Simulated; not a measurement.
# MgH2 (model cell, started as CdI2 type): phonon inputs changed, part 3 of 3

Aim: a phonon run on MgH2 (model cell, started as CdI2 type) at the usual settings, then tests of other inputs against it.

DFT PBEsol, scalar-relativistic, plane waves, PAW.

So far, highest frequency on the path or at a solved wavevector (cm⁻¹): step 3 (response at finite wavevector) 1205; step 4 (k-mesh 10×10×4, q mesh 2×2×2, other threshold) 1201.

The structure was built from a prototype and need not be the compound's stable phase.

### 6. Test: a typed displacement of 0.03 Å

The change under test: a typed displacement of 0.03 Å. A short step drowns in force noise and a long one picks up anharmonic terms. Against the base run the input also has finite displacements, to which this key belongs, in place of linear response, in a 2×2×2 supercell, no typed dielectric and Born tensors and a 10×10×4 k mesh.

input.yaml

```yaml
crystal:
  lattice:
    - [3.0022825744, 0.0, 0.0]
    - [-1.5011412872, 2.6000529788, 0.0]
    - [0.0, 0.0, 4.3922210858]
  atoms:
    - { symbol: Mg, position: [0.0, 0.0, 0.0] }
    - { symbol: H, position: [0.3333333333, 0.6666666667, 0.2136125854] }
    - { symbol: H, position: [0.6666666667, 0.3333333333, 0.7863874146] }
kpoints:
  mp_grid: { grid: [10, 10, 4] }
hamiltonian:
  xc: pbesol
scf:
  occupations: { method: fixed }
output:
  eigenvalues: true
phonons:
  method: fd
  supercell: [2, 2, 2]
  temperatures: { t_max: 1000, t_step: 50 }
  qpath:
    path:
      - [[0.0, 0.0, 0.0], [0.5, 0.0, 0.0], [0.33333333, 0.33333333, 0.0], [0.0, 0.0, 0.0], [0.0, 0.0, 0.5], [0.5, 0.0, 0.5], [0.33333333, 0.33333333, 0.5], [0.0, 0.0, 0.5]]
      - [[0.5, 0.0, 0.5], [0.5, 0.0, 0.0]]
      - [[0.33333333, 0.33333333, 0.5], [0.33333333, 0.33333333, 0.0]]
    npoints: 10
  amplitude: 0.03
```

Run with:

```
$ dft run input.yaml --threads 4 --pin off --max-ram 7168MiB --backend cpu --events-out ev --progress --plain --runs-dir out
```

Numbers of over 12 decimals in the logs are rounded to 6 here.

Log:

```text
[...]
Crystal: 24 atoms, lattice volume = 274.289 Å³
Basis set: ecut = 420 eV, 5315 PW (Γ), exchange–correlation on 90×90×120 points (8 copies of the dense FFT grid, shifted against one another)
Bands: 72, of which v1, the nominal top of the filled ones, is band 48 counted from 1 (47 counted from 0)
Symmetry: 96 space group operations
k-points: 10 of 50
[...]
SCF iter   1: F=—  HF=-15549.497723 eV  |F-HF|=—  |Δ(HF+E_count)|=         —  Δρ=2.77e-7  dr2=4.83e-10  ethr=1.04e-11  ⟨swp⟩=3.0  Hψ=1729  notcnv=0
[...]
SCF iter   2: F=-15549.497723 eV  HF=-15549.497723 eV  |F-HF|=5.28e-11  |Δ(HF+E_count)|=  7.28e-11  Δρ=1.48e-7  dr2=1.52e-10  ethr=1.00e-12  ⟨swp⟩=3.0  Hψ=1388  notcnv=0
SCF 1 converged in 2 iterations: F = -15549.497723 eV  dr2 = 1.52e-10
[...]
Crystal: 3 atoms, lattice volume = 34.286 Å³
Basis set: ecut = 420 eV, 651 PW (Γ), exchange–correlation on 48×48×60 points (8 copies of the dense FFT grid, shifted against one another)
Bands: 10, of which v1, the nominal top of the filled ones, is band 6 counted from 1 (5 counted from 0)
Symmetry: 12 space group operations
k-points: 117 of 400 (irreducible under 2 space group operations, time reversal used)
[...]
SCF iter   3: F=-1943.687215 eV  HF=-1943.687215 eV  |F-HF|=8.41e-12  |Δ(HF+E_count)|=  1.43e-11  Δρ=2.37e-7  dr2=8.68e-12  ethr=1.00e-12  ⟨swp⟩=1.0  Hψ=2808  notcnv=0
SCF 2 converged in 3 iterations: F = -1943.687215 eV  dr2 = 8.68e-12
[...]
Bands: 7, of which v1, the nominal top of the filled ones, is band 6 counted from 1 (5 counted from 0)
k-points: 165 of 600 (irreducible under 4 space group operations)
[...]
Eigensolver: Dense (165 Hₖ)
SCF iter   1: F=—  HF=-1943.687787 eV  |F-HF|=—  |Δ(HF+E_count)|=         —  Δρ=2.62e-4  dr2=3.68e-6  ethr=1.00e-1
[...]
SCF iter   3: F=-1943.687794 eV  HF=-1943.687794 eV  |F-HF|=1.80e-10  |Δ(HF+E_count)|=   1.83e-6  Δρ=6.55e-6  dr2=5.11e-9  ethr=7.77e-9
SCF 1 converged in 3 iterations: F = -1943.687794 eV  dr2 = 5.11e-9
[...]
Symmetry: 2 space group operations
k-points: 18 of 50 (time reversal used)
[...]
SCF iter   7: F=-15549.494494 eV  HF=-15549.494494 eV  |F-HF|=1.27e-11  |Δ(HF+E_count)|=  4.69e-10  Δρ=6.54e-8  dr2=1.82e-11  ethr=1.00e-12  ⟨swp⟩=4.0  Hψ=3384  notcnv=0
SCF 2 converged in 7 iterations: F = -15549.494494 eV  dr2 = 1.82e-11
[...]
SCF iter   7: F=-15549.496152 eV  HF=-15549.496152 eV  |F-HF|=9.09e-12  |Δ(HF+E_count)|=  2.35e-10  Δρ=5.61e-8  dr2=9.25e-12  ethr=1.00e-12  ⟨swp⟩=4.0  Hψ=3384  notcnv=0
SCF 3 converged in 7 iterations: F = -15549.496152 eV  dr2 = 9.25e-12
[...]
SCF iter   5: F=-15549.496051 eV  HF=-15549.496051 eV  |F-HF|=2.00e-11  |Δ(HF+E_count)|=  1.36e-10  Δρ=1.13e-7  dr2=4.18e-11  ethr=1.00e-12  ⟨swp⟩=4.0  Hψ=3955  notcnv=0
SCF 4 converged in 5 iterations: F = -15549.496051 eV  dr2 = 4.18e-11
SCF converged after 2 iterations
Free energy (F): -15549.497723 eV
[...]
Internal energy: -15549.497723 eV  (E = F + TS)
E sigma→0 (E₀):  -15549.497723 eV
Fermi energy:    1.019397 eV
[...]
--- Forces (eV/Å), atoms counted from 1 ---
  atom   1  Mg    -0.00000000    -0.00000000    -0.00000000
  atom   2  H      0.00000000     0.00000000    -0.00009531
  atom   3  H     -0.00000000    -0.00000000     0.00009531
  atom   4  Mg     0.00000000    -0.00000000     0.00000000
  atom   5  H     -0.00000000     0.00000000    -0.00009531
  atom   6  H      0.00000000    -0.00000000     0.00009531
  atom   7  Mg    -0.00000000    -0.00000000     0.00000000
  atom   8  H     -0.00000000     0.00000000    -0.00009531
  atom   9  H     -0.00000000    -0.00000000     0.00009531
  atom  10  Mg    -0.00000000    -0.00000000     0.00000000
  atom  11  H     -0.00000000     0.00000000    -0.00009531
  atom  12  H     -0.00000000    -0.00000000     0.00009531
  atom  13  Mg     0.00000000     0.00000000    -0.00000000
  atom  14  H      0.00000000     0.00000000    -0.00009531
  atom  15  H     -0.00000000    -0.00000000     0.00009531
  atom  16  Mg     0.00000000    -0.00000000    -0.00000000
  atom  17  H      0.00000000     0.00000000    -0.00009531
  atom  18  H     -0.00000000    -0.00000000     0.00009531
  atom  19  Mg     0.00000000     0.00000000    -0.00000000
  atom  20  H     -0.00000000     0.00000000    -0.00009531
  atom  21  H      0.00000000    -0.00000000     0.00009531
  atom  22  Mg     0.00000000     0.00000000     0.00000000
  atom  23  H      0.00000000     0.00000000    -0.00009531
  atom  24  H      0.00000000    -0.00000000     0.00009531
  max |Σ_I F_I| component: 3.43e-19 eV/Å
--- Band table (eV; the first three rows and the last of 10) ---
  k-point 0: bands = [... 44 lower, 0.0502, 0.0502, 0.0502, 0.3028, 4.9498, 4.9498, 4.9498, 5.6665, ... 20 higher]
  k-point 1: bands = [... 44 lower, 0.0555, 0.0555, 0.0555, 0.0555, 5.1993, 5.1993, 5.1993, 5.1993, ... 20 higher]
  k-point 2: bands = [... 44 lower, 0.2976, 0.2976, 0.4171, 0.6501, 5.0419, 5.0419, 5.0639, 5.8549, ... 20 higher]
  k-point 9: bands = [... 44 lower, 0.2007, 0.2007, 0.5137, 0.5137, 5.9924, 5.9924, 6.3703, 6.3703, ... 20 higher]
--- Phonons: 3 displaced members + reference (amplitude 0.03 Å, Σ member SCF iterations 19) ---
  symmetry images taken by strict's conditions (phonons.symmetry_images: auto; settled by no image being taken that strict refuses)
  ASR residual: 7.306e-4 → 0.000e0 eV/Å²; symmetrization residual: 9.106e-4 eV/Å²
  largest component of a force at the reference: 9.5e-5 eV/Å
  ASR residual per site (eV/Å²): 7.31e-4 3.35e-4 3.35e-4
  Γ frequencies (cm⁻¹): 0.00 0.00 0.00 835.52 835.52 841.46 1023.70 1078.78 1078.78
[...]
ε∞ (high-frequency dielectric tensor):
        3.955155    -0.000000     0.000000
       -0.000000     3.955155    -0.000000
        0.000000    -0.000000     3.117206
[...]
Born effective charges Z* (e; rows j = field, columns β = displacement):
    site 0:
         1.94801   -0.00000    0.00000
        -0.00000    1.94801   -0.00000
         0.00000   -0.00000    1.15064
    site 1:
        -0.97400    0.00000   -0.00000
         0.00000   -0.97400    0.00000
        -0.00000    0.00000   -0.57532
    site 2:
        -0.97400    0.00000   -0.00000
         0.00000   -0.97400    0.00000
        -0.00000    0.00000   -0.57532
  Z* charge neutrality: 3.049e-4 e pre-enforcement
[...]
optical modes at Γ without the LO–TO term, one row a degenerate level:
      ω (cm⁻¹)  modes    IR ((D/Å)²/amu)
        835.52      2            94.0565
        841.46      1            16.4081
       1023.70      1             0.0000
       1078.78      2             0.0000
  optical modes at Γ + LO–TO along q̂ = [1.0000, 0.0000, 0.0000]:
      ω (cm⁻¹)  modes    IR ((D/Å)²/amu)
        835.52      1            47.0282
        841.46      1            16.4081
       1023.70      1             0.0000
       1078.78      2             0.0000
       1199.07      1            47.0282
  optical modes at Γ + LO–TO along q̂ = [0.0000, 1.0000, 0.0000]:
      ω (cm⁻¹)  modes    IR ((D/Å)²/amu)
        835.52      1            47.0282
        841.46      1            16.4081
       1023.70      1             0.0000
       1078.78      2             0.0000
       1199.07      1            47.0282
  optical modes at Γ + LO–TO along q̂ = [0.0000, 0.0000, 1.0000]:
      ω (cm⁻¹)  modes    IR ((D/Å)²/amu)
        835.52      2            94.0565
       1017.59      1            16.4081
       1023.70      1             0.0000
       1078.78      2             0.0000
[...]
```

Elapsed: 20 s, on 4 threads of Arm Neoverse V2, shared host; peak memory 0.93 GiB; 77 s of CPU time.

Numbers from this step:

- atoms in the supercell: 24
- sum-rule residual before enforcement: 7.31e-4 eV/Å²
- highest frequency on the path or at a solved wavevector: 1202 cm⁻¹
- mean frequency: 730.8 cm⁻¹
- highest optical mode at the zone centre (no LO-TO term): 1079 cm⁻¹
- lowest optical zone-centre mode: 835.5 cm⁻¹
- top of the zone-centre spectrum with the field: 1199 cm⁻¹

Without the LO-TO term. Patterns of degenerate modes are one choice out of their space. Modes at Γ, with each element's share of the kinetic energy:

```
mode  frequency (cm⁻¹)  symmetry  Mg %  H %
   1               0.0  acoustic    92    8
   2               0.0  acoustic    92    8
   3               0.0  acoustic    92    8
   4             835.5        Eu     8   92
   5             835.5        Eu     8   92
   6             841.5       A2u     8   92
   7            1023.7       A1g     0  100
   8            1078.8        Eg     0  100
   9            1078.8        Eg     0  100
```

With finite displacements and a typed displacement of 0.03 Å in place of linear response, the modes at Γ move by up to 1.3 cm⁻¹.

### 7. What came out

```json
{
 "highest optical mode at the zone centre (no LO-TO term), base": "1078 cm⁻¹",
 "lowest optical zone-centre mode, base": "834 cm⁻¹",
 "highest optical mode at the zone centre (no LO-TO term), SCF threshold 0.001 eV": "1078 cm⁻¹",
 "lowest optical zone-centre mode, SCF threshold 0.001 eV": "834 cm⁻¹",
 "highest optical mode at the zone centre (no LO-TO term), Fermi-Dirac smearing 0.025 eV": "1078 cm⁻¹",
 "lowest optical zone-centre mode, Fermi-Dirac smearing 0.025 eV": "834 cm⁻¹",
 "highest optical mode at the zone centre (no LO-TO term), a typed displacement of 0.03 Å": "1079 cm⁻¹",
 "lowest optical zone-centre mode, a typed displacement of 0.03 Å": "836 cm⁻¹"
}
```

**Reading.** Of the tests that ran, the largest move (1.3 cm⁻¹) comes with a typed displacement of 0.03 Å. With SCF threshold 0.001 eV the modes at Γ move by up to 0.1 cm⁻¹. The program converged the ground state far past the typed threshold, as a response run does, so the frequencies hardly move; the sum-rule residuals can still show it. With Fermi-Dirac smearing 0.025 eV the modes at Γ move by up to 0.1 cm⁻¹. The gap is many times the width, so the smearing changes the occupations by next to nothing. With finite displacements and a typed displacement of 0.03 Å in place of linear response, the modes at Γ move by up to 1.3 cm⁻¹. With the field response the log warns that the k mesh is coarse for the force constants too, so the frequencies may not be converged. The q mesh stands for a supercell only 8.8 Å across, so branches between the solved wavevectors are rough. The program warns that the interpolation holds no quadrupole term, so branches close to Γ can be off in this crystal. The starting cell was built on a prototype and not taken from a measurement, so the phase need not exist. These are harmonic frequencies at zero temperature: anharmonic shifts, linewidths and thermal expansion are left out.

[Logs are printed without paths, hosts, clocks, repeated set-up lines and the standing remarks that a program may print on its own settings, such as how far it seeks lower states.]

[Hosts, paths, dates, database ids (printed as entryN), source tags and the programs' standing remarks are cut or masked in the printed files.]
